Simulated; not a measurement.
## TiSe2 (1H sheet): how robust is the cRPA U?

Wanted: the sensitivity and cost of U and J for TiSe2 (1H sheet).

Calculated with an electronic-structure code; constrained RPA on PBE, plane waves, PAW.

## 1. The structure

The cell holds 3 atoms: 1 Ti and 2 Se. Cell: a = 3.493 Å, b = 3.493 Å, c = 30.368 Å, α = 90.0°, β = 90.0°, γ = 120.0°. Vacuum lies along c.

The structure was relaxed with PBE. The structure was generated from a model, not taken from a measurement. The runs that relaxed it are not among those shown. The program's search for lower electronic states was switched off, so nothing shows that the state found is the lowest. The default PAW set here is soft_2. Its files were made with PBE. The Coulomb interaction is cut off across the vacuum.

## 2. Base: Ti d, bands c1 to c5, 6×6×1 mesh, medium accuracy

Constrained RPA screens the interaction with every transition except those inside the target bands, which a later many-body model would treat itself.

File input.yaml:

```yaml
crystal:
  lattice:
    - [-3.02516119, 1.74657763, 0.0]
    - [0.0, -3.49315525, 0.0]
    - [0.0, 0.0, 30.36808379]
  atoms:
    - { symbol: Ti, position: [0.0, 0.0, 0.3120989803] }
    - { symbol: Se, position: [0.3333333333, 0.6666666667, 0.3654048263] }
    - { symbol: Se, position: [0.3333333333, 0.6666666667, 0.2587931343] }
  periodic: [true, true, false]
kpoints:
  mp_grid: { grid: [12, 12, 1] }
hamiltonian:
  xc: pbe
scf:
  occupations: { method: gaussian, width: 0.08 }
  n_extra_bands: 19
  max_iter: 150
  lower_state_search: "off"
output:
  crpa:
    kmesh: [6, 6, 1]
    target_bands: [c1, c5]
    projections: [{ species: Ti, l: d, shell: 3 }]
  local_orbitals:
    kmesh: [12, 12, 1]
    orbitals: [{ species: Ti, l: d, shell: 3 }]
    window: { bands: [c1, c5] }
    seedname: lo
```

Started as:

```
$ dft run input.yaml --threads 8 --pin off --max-ram 14745MiB --backend cpu --events-out ev --progress --plain --runs-dir out
```

Numbers of over 12 decimals in the logs are rounded to 6 here.

The program printed:

```text
scf.n_extra_bands = 19 over 22 filled bands (N_el = 44.0): the run solves 41 bands
Engine: dft, aarch64-unknown-linux-gnu
Pseudopotentials: kind: paw
Pseudopotential: Ti, paw, valence charge 12, recommended cutoff 420 eV (normal), Ti.paw
Pseudopotential: Se, paw, valence charge 16, recommended cutoff 420 eV (normal), Se.paw
Functional definition: PBE
  parameter kappa = 0.804
  parameter beta = 0.066725
  exchange = pbe_x(kappa = kappa, mu = beta*pi^2/3)
  correlation = pbe_c(beta = beta)
Crystal: 3 atoms, lattice volume = 320.910 Å³
Basis set: ecut = 420 eV, 6239 PW (Γ)
Bands: 41, of which v1, the nominal top of the filled ones, is band 22 counted from 1 (21 counted from 0)
Symmetry: 12 space group operations
Space group: P-6m2 (ITA 187), of the structure as read, at distance tolerance 6.8e-5 Å
k-points: 19 of 144 (time reversal used)
Non-local potential: Ti, projectors of the file, l = 0: 3, l = 1: 2, l = 2: 3, l = 3: 1
Non-local potential: Se, projectors of the file, l = 0: 2, l = 1: 2, l = 2: 3, l = 3: 1
PAW form: soft (Blöchl's): semilocal exchange-correlation on the pseudo side does not see the compensation charge
PAW one-centre angular grid: Ti, 590 points (default); XC on 64 Gauss nodes
PAW one-centre angular grid: Se, 590 points (default); XC on 64 Gauss nodes
Initial density: superposition of atomic densities (neutral atoms: chi_scale 0, normalization atom), corrected by the library's trained network
Initial wavefunctions: pseudopotential atomic-orbital guess
Functional: x = pbe(κ = 0.804, μ = 0.219515), c = pbe(β = 0.066725)
SCF iter   1: F=—  HF=-13440.838749 eV  |F-HF|=—  |Δ(HF+E_count)|=         —  Δρ=2.93e-3  dr2=5.17e-2  ethr=1.77e-3  ⟨swp⟩=9.9  Hψ=4868  notcnv=0  defer=122
preconditioner: auto → Resta (q_TF=auto, 1.959 Å⁻¹)  ε∞=1.5  [insulator: Δε(μ)=0.631 eV  Ē_g=11.986 eV  σ=0.080 eV  W_gap=1.00  n_scr=18 (ndim 8)  ℏωp=8.3 eV  f_vac=0.771  D(μ)=0.00/eV (n_scr^D=0)  ε∞_Penn≈1.5  vacuum switching on, ρ_ref=1.0e-2 e/Å³]
SCF iter   2: F=—  HF=-13440.856444 eV  |F-HF|=—  |Δ(HF+E_count)|=   1.77e-2  Δρ=5.74e-3  dr2=2.40e-1  ethr=1.17e-4  ⟨swp⟩=2.8  Hψ=1272  notcnv=0  defer=261
SCF iter   3: F=—  HF=-13440.834678 eV  |F-HF|=—  |Δ(HF+E_count)|=   2.18e-2  Δρ=1.78e-3  dr2=1.92e-2  ethr=1.17e-4  ⟨swp⟩=2.5  Hψ=822  notcnv=0  defer=261
SCF iter   4: F=—  HF=-13440.833944 eV  |F-HF|=—  |Δ(HF+E_count)|=   7.33e-4  Δρ=4.55e-4  dr2=8.10e-4  ethr=4.36e-5  ⟨swp⟩=1.6  Hψ=608  notcnv=0  defer=261
SCF iter   5: F=—  HF=-13440.834328 eV  |F-HF|=—  |Δ(HF+E_count)|=   3.83e-4  Δρ=1.20e-4  dr2=2.89e-5  ethr=1.84e-6  ⟨swp⟩=2.4  Hψ=839  notcnv=0  defer=261
SCF iter   6: F=—  HF=-13440.834354 eV  |F-HF|=—  |Δ(HF+E_count)|=   2.61e-5  Δρ=6.82e-5  dr2=2.28e-5  ethr=6.57e-8  ⟨swp⟩=3.0  Hψ=1271  notcnv=0  defer=265
SCF iter   7: F=—  HF=-13440.834349 eV  |F-HF|=—  |Δ(HF+E_count)|=   4.21e-6  Δρ=3.08e-5  dr2=4.56e-6  ethr=5.18e-8  ⟨swp⟩=1.9  Hψ=666  notcnv=0  defer=265
SCF iter   8: F=-13440.834348 eV  HF=-13440.834348 eV  |F-HF|=6.54e-8  |Δ(HF+E_count)|=   9.55e-7  Δρ=3.98e-6  dr2=8.15e-8  ethr=2.27e-10  ⟨swp⟩=18.2  Hψ=6561  notcnv=0
SCF 1 converged in 8 iterations: F = -13440.834348 eV  dr2 = 8.15e-8
[...]
NSCF: frozen V_eff on 22 k-points
NSCF: frozen V_eff on 7 k-points
[...]
cRPA screening: q 1/36
cRPA screening: q 2/36
cRPA screening: q 8/36 (q-point 3)
cRPA screening: q 14/36 (q-point 4)
cRPA screening: q 17/36 (q-point 8)
cRPA screening: q 23/36 (q-point 9)
cRPA screening: q 35/36 (q-point 15)
SCF converged after 8 iterations
Free energy (F): -13440.834348 eV
Harris-Foulkes:  -13440.834348 eV  (|F-HF|=6.54e-8)
Internal energy: -13440.834348 eV  (E = F + TS)
E sigma→0 (E₀):  -13440.834348 eV
Fermi energy:    -5.871886 eV
--- Per-component energies (eV) ---
  E_band       = -1581.133170
  E_kinetic    = 508.865347
  E_local      = -103647.993642  (includes V_loc(G=0)·N_el)
  E_nonlocal   = -1184.492116
  E_hartree    = 51396.374949
  E_xc         = -306.391405
  E_vxc        = -318.891928  (∫ρ·V_xc dr)
  E_paw        = -4869.258088  (= ΣΔE_a)
  E_vpaw       = 268.611957  (= ΣTr[D̂ρ^β])
  E_aug_tail   = -0.001112  (compensation charges beyond the density's cutoff)
  E_ewald      = 44662.061719
  E_smearing   = -0.000000  (= −TS)
  E_closure    = 0.000000  (closes the sum)
  Σ components = -13440.834348   (vs F -13440.834348, Δ=0.00e0)
--- Band table (eV; the first three rows and the last of 19) ---
  k-point 0: bands = [... 18 lower, -7.0328, -6.7397, -6.1713, -6.1713, -4.6845, -3.0475, -3.0475, -2.8610, ... 15 higher]
  k-point 1: bands = [... 18 lower, -6.9930, -6.8872, -6.2957, -6.1939, -4.7433, -3.2405, -3.1009, -2.9692, ... 15 higher]
  k-point 2: bands = [... 18 lower, -7.3152, -6.8848, -6.5943, -6.3265, -4.9544, -3.4136, -3.4062, -3.2281, ... 15 higher]
  k-point 18: bands = [... 18 lower, -9.1617, -8.5512, -8.1663, -6.7018, -4.9453, -4.0713, -3.1081, -2.9141, ... 15 higher]
  the weakly bound empty levels are not read free of the cell's end (no_gap_told)
--- cRPA (band scheme, projected local orbitals): target bands 23..27 (1-based), 5 Wannier function(s), 6×6×1 mesh, 54 bands' worth read of 59 solved, ecut_chi 136.0 eV, v(q+G=0) probe_charge, pair densities all_electron ---
  χ-basis size per q: N_G = 1125..1191
  window electrons = 0.0000, filled by tetrahedron_uncorrected; constrained ε̄⁻¹(q = 0, 0) head = 0.412361; min gauge Gram eig = 0.4264
  Kanamori averages over each shell's own Wannier functions (sites counted from 0, functions from 1):
    Site 0, 3D, 5 of 5 d orbitals (Wannier functions 1, 2, 3, 4, 5; wannier90's mr 1, 2, 3, 4, 5):
      screened: U = 2.0137 eV, U' = 1.4612 eV, J = 0.2546 eV
      screened d-shell averages: U_bar = F0 = 1.5717 eV, J_bar = 0.3651 eV
      screened, to within: U = 3.3e-3 eV, U' = 3.3e-3 eV, J = 5.2e-4 eV
      screened d-shell averages, to within: U_bar = 2.3e-3 eV, J_bar = 7.6e-4 eV
      bare: V = 12.2034 eV, V' = 11.3483 eV, J = 0.3850 eV
      bare d-shell averages: V_bar = F0 = 11.5193 eV, J_bar = 0.5560 eV
  Hermiticity witness max|P − P†| over intra, direct and exchange elements: 1.78e-14 eV (screened), 3.47e-17 eV (bare)
  Reality witness max|Im| over intra, direct and exchange elements: 9.64e-10 eV (screened), 2.11e-16 eV (bare)
```

Elapsed: 2.3 min, on 8 threads of Arm Neoverse V2, shared host; peak memory 2.9 GiB; 17 min of CPU time.

The column dr2 measures how far the density is from self-consistency, as an energy; F and HF (Harris–Foulkes) agree once it is small.

This step gave:

```
U                                                 : 2.014 eV
U prime (inter-orbital)                           : 1.461 eV
J                                                 : 0.2546 eV
bare V                                            : 12.20 eV
bare J                                            : 0.3850 eV
stated bound on U                                 : 0.003241 eV
U over bare V                                     : 0.1650
electrons in the window                           : 0
head of the constrained inverse dielectric matrix : 0.4124
least eigenvalue of the projection's overlap      : 0.4264
target functions                                  : 5
bands in the sums                                 : 54
r.m.s. miss of the model bands                    : 0.001222 eV
width of the target bands                         : 3.391 eV
weight of the projected orbitals in the window    : 0.6829
```

On the Ti d shell, screening brings the on-site interaction from 12.2 eV down to U = 2.01 eV.

## 3. Changed: 9×9×1 mesh

Edit input.yaml of step 2 so:

```diff
@@ -21,9 +21,4 @@
   crpa:
-    kmesh: [6, 6, 1]
+    kmesh: [9, 9, 1]
     target_bands: [c1, c5]
     projections: [{ species: Ti, l: d, shell: 3 }]
-  local_orbitals:
-    kmesh: [12, 12, 1]
-    orbitals: [{ species: Ti, l: d, shell: 3 }]
-    window: { bands: [c1, c5] }
-    seedname: lo
```

The program printed:

```text
[...]
Crystal: 3 atoms, lattice volume = 320.910 Å³
Basis set: ecut = 420 eV, 6239 PW (Γ)
Bands: 41, of which v1, the nominal top of the filled ones, is band 22 counted from 1 (21 counted from 0)
Symmetry: 12 space group operations
[...]
k-points: 19 of 144 (time reversal used)
[...]
SCF iter   1: F=—  HF=-13440.838749 eV  |F-HF|=—  |Δ(HF+E_count)|=         —  Δρ=2.93e-3  dr2=5.17e-2  ethr=1.77e-3  ⟨swp⟩=9.9  Hψ=4868  notcnv=0  defer=122
[...]
SCF iter   8: F=-13440.834348 eV  HF=-13440.834348 eV  |F-HF|=6.54e-8  |Δ(HF+E_count)|=   9.55e-7  Δρ=3.98e-6  dr2=8.15e-8  ethr=2.27e-10  ⟨swp⟩=18.2  Hψ=6561  notcnv=0
SCF 1 converged in 8 iterations: F = -13440.834348 eV  dr2 = 8.15e-8
[...]
NSCF: frozen V_eff on 12 k-points
[...]
cRPA screening: q 1/81
cRPA screening: q 2/81
cRPA screening: q 8/81 (q-point 3)
cRPA screening: q 14/81 (q-point 4)
[...]
--- Band table (eV; the first three rows and the last of 19) ---
  k-point 0: bands = [... 18 lower, -7.0328, -6.7397, -6.1713, -6.1713, -4.6845, -3.0475, -3.0475, -2.8610, ... 15 higher]
  k-point 1: bands = [... 18 lower, -6.9930, -6.8872, -6.2957, -6.1939, -4.7433, -3.2405, -3.1009, -2.9692, ... 15 higher]
  k-point 2: bands = [... 18 lower, -7.3152, -6.8848, -6.5943, -6.3265, -4.9544, -3.4136, -3.4062, -3.2281, ... 15 higher]
  k-point 18: bands = [... 18 lower, -9.1617, -8.5512, -8.1663, -6.7018, -4.9453, -4.0713, -3.1081, -2.9141, ... 15 higher]
  the weakly bound empty levels are not read free of the cell's end (no_gap_told)
[...]
χ-basis size per q: N_G = 1125..1191
[...]
screened: U = 2.0728 eV, U' = 1.5212 eV, J = 0.2543 eV
      screened d-shell averages: U_bar = F0 = 1.6315 eV, J_bar = 0.3646 eV
      screened, to within: U = 3.4e-3 eV, U' = 3.3e-3 eV, J = 5.0e-4 eV
      screened d-shell averages, to within: U_bar = 2.4e-3 eV, J_bar = 7.4e-4 eV
      bare: V = 12.1745 eV, V' = 11.3203 eV, J = 0.3847 eV
      bare d-shell averages: V_bar = F0 = 11.4912 eV, J_bar = 0.5555 eV
[...]
[key lines of the parts left out:]
SCF converged after 8 iterations
Free energy (F): -13440.834348 eV
Fermi energy:    -5.871886 eV
```

Elapsed: 7.3 min, on 8 threads; peak memory 3.2 GiB.

This step gave:

```
U                                                 : 2.073 eV
U prime (inter-orbital)                           : 1.521 eV
J                                                 : 0.2543 eV
bare V                                            : 12.17 eV
bare J                                            : 0.3847 eV
stated bound on U                                 : 0.003304 eV
U over bare V                                     : 0.1703
electrons in the window                           : 0
head of the constrained inverse dielectric matrix : 0.4383
least eigenvalue of the projection's overlap      : 0.4264
target functions                                  : 5
bands in the sums                                 : 54
width of the target bands                         : 3.391 eV
weight of the projected orbitals in the window    : 0.6829
```

On the Ti d shell, screening brings the on-site interaction from 12.2 eV down to U = 2.07 eV.

## 4. Changed: 3×3×1 mesh

Edit input.yaml of step 3 so:

```diff
@@ -21,3 +21,3 @@
   crpa:
-    kmesh: [9, 9, 1]
+    kmesh: [3, 3, 1]
     target_bands: [c1, c5]
```

The program printed:

```text
[...]
Crystal: 3 atoms, lattice volume = 320.910 Å³
Basis set: ecut = 420 eV, 6239 PW (Γ)
Bands: 41, of which v1, the nominal top of the filled ones, is band 22 counted from 1 (21 counted from 0)
Symmetry: 12 space group operations
[...]
k-points: 19 of 144 (time reversal used)
[...]
χ-basis size per q: N_G = 1125..1191
[...]
screened: U = 1.8528 eV, U' = 1.3087 eV, J = 0.2458 eV
      screened d-shell averages: U_bar = F0 = 1.4175 eV, J_bar = 0.3546 eV
      screened, to within: U = 3.6e-3 eV, U' = 3.6e-3 eV, J = 5.7e-4 eV
      screened d-shell averages, to within: U_bar = 2.5e-3 eV, J_bar = 8.4e-4 eV
      bare: V = 12.2414 eV, V' = 11.3828 eV, J = 0.3787 eV
      bare d-shell averages: V_bar = F0 = 11.5545 eV, J_bar = 0.5505 eV
[...]
[key lines of the parts left out:]
SCF converged after 8 iterations
Free energy (F): -13440.834348 eV
Fermi energy:    -5.871886 eV
```

Wall time 32 s (8 threads); peak memory 2.7 GiB; 3.8 min of CPU time.

Numbers from this step:

* U: 1.853 eV
* U prime (inter-orbital): 1.309 eV
* J: 0.2458 eV
* bare V: 12.24 eV
* bare J: 0.3787 eV
* stated bound on U: 0.003567 eV
* U over bare V: 0.1514
* electrons in the window: 0
* head of the constrained inverse dielectric matrix: 0.3803
* least eigenvalue of the projection's overlap: 0.4264
* target functions: 5
* bands in the sums: 54
* width of the target bands: 3.391 eV
* weight of the projected orbitals in the window: 0.6829

On the Ti d shell, screening brings the on-site interaction from 12.2 eV down to U = 1.85 eV.

## 5. Changed: smooth pair densities

Edit input.yaml of step 4 so:

```diff
@@ -21,4 +21,5 @@
   crpa:
-    kmesh: [3, 3, 1]
+    kmesh: [6, 6, 1]
     target_bands: [c1, c5]
     projections: [{ species: Ti, l: d, shell: 3 }]
+    pair_densities: pseudo
```

The program printed:

```text
[...]
Crystal: 3 atoms, lattice volume = 320.910 Å³
Basis set: ecut = 420 eV, 6239 PW (Γ)
Bands: 41, of which v1, the nominal top of the filled ones, is band 22 counted from 1 (21 counted from 0)
Symmetry: 12 space group operations
[...]
k-points: 19 of 144 (time reversal used)
[...]
screened, to within: U = 2.4e-3 eV, U' = 2.3e-3 eV, J = 2.7e-4 eV
      screened d-shell averages, to within: U_bar = 1.9e-3 eV, J_bar = 4.0e-4 eV
      screened, sum over states alone: U = 2.1594 eV, U' = 1.4820 eV, J = 0.3213 eV
      screened d-shell averages, sum over states alone: U_bar = F0 = 1.6175 eV, J_bar = 0.4568 eV
      bare: V = 12.2034 eV, V' = 11.3483 eV, J = 0.3850 eV
      bare d-shell averages: V_bar = F0 = 11.5193 eV, J_bar = 0.5560 eV
[...]
[key lines of the parts left out:]
SCF converged after 8 iterations
Free energy (F): -13440.834348 eV
Fermi energy:    -5.871886 eV
```

Run time: 2 min. Hardware: 8 threads; peak memory 2.6 GiB.

Numbers from this step:

| Quantity | Value |
| --- | --- |
| U | 2.023 eV |
| U prime (inter-orbital) | 1.460 eV |
| J | 0.2591 eV |
| bare V | 12.20 eV |
| bare J | 0.3850 eV |
| stated bound on U | 0.002308 eV |
| U over bare V | 0.1657 |
| electrons in the window | 0 |
| head of the constrained inverse dielectric matrix | 0.4124 |
| least eigenvalue of the projection's overlap | 0.4264 |
| target functions | 5 |
| bands in the sums | 54 |
| width of the target bands | 3.391 eV |
| weight of the projected orbitals in the window | 0.6829 |

On the Ti d shell, screening brings the on-site interaction from 12.2 eV down to U = 2.02 eV.

## 6. Changed: sums over states

Edit input.yaml of step 5 so:

```diff
@@ -24,2 +24,4 @@
     projections: [{ species: Ti, l: d, shell: 3 }]
-    pair_densities: pseudo
+    accuracy: sum_over_states
+    n_empty_bands: 88
+    ecut_chi: 70
```

The program printed:

```text
[...]
Crystal: 3 atoms, lattice volume = 320.910 Å³
Basis set: ecut = 420 eV, 6239 PW (Γ)
Bands: 41, of which v1, the nominal top of the filled ones, is band 22 counted from 1 (21 counted from 0)
Symmetry: 12 space group operations
[...]
k-points: 19 of 144 (time reversal used)
[...]
χ-basis size per q: N_G = 384..467
[...]
U and J over all bands: no bound (output.crpa.accuracy: sum_over_states); those below are of the sums over the bands read on the sphere of ecut_chi, with what the atoms add
[...]
screened: U = 2.1266 eV, U' = 1.4900 eV, J = 0.3056 eV
      screened d-shell averages: U_bar = F0 = 1.6173 eV, J_bar = 0.4329 eV
      bare: V = 12.2034 eV, V' = 11.3483 eV, J = 0.3850 eV
      bare d-shell averages: V_bar = F0 = 11.5193 eV, J_bar = 0.5560 eV
[...]
[key lines of the parts left out:]
SCF converged after 8 iterations
Free energy (F): -13440.834348 eV
Fermi energy:    -5.871886 eV
```

The job ended after 15 s (8 threads; peak memory 1.9 GiB).

This variant gives U = 2.13 eV against 2.01 eV. It is a finite sum over empty states with no bound on its error and stays out of the table below.

[end of part 1 of 2]

[Paths, hosts, dates, memory and timing lines, banners, echoed tables and standing remarks are left out of the program output.]

[Logs are printed without paths, hosts, clocks, repeated set-up lines and the standing remarks that a program may print on its own settings, such as how far it seeks lower states.]

[Runs of the session that timed out or met a known fault of the program may be left out.]

[Hosts, paths, dates, database ids (printed as entryN), source tags and the programs' standing remarks are cut or masked in the printed files.]
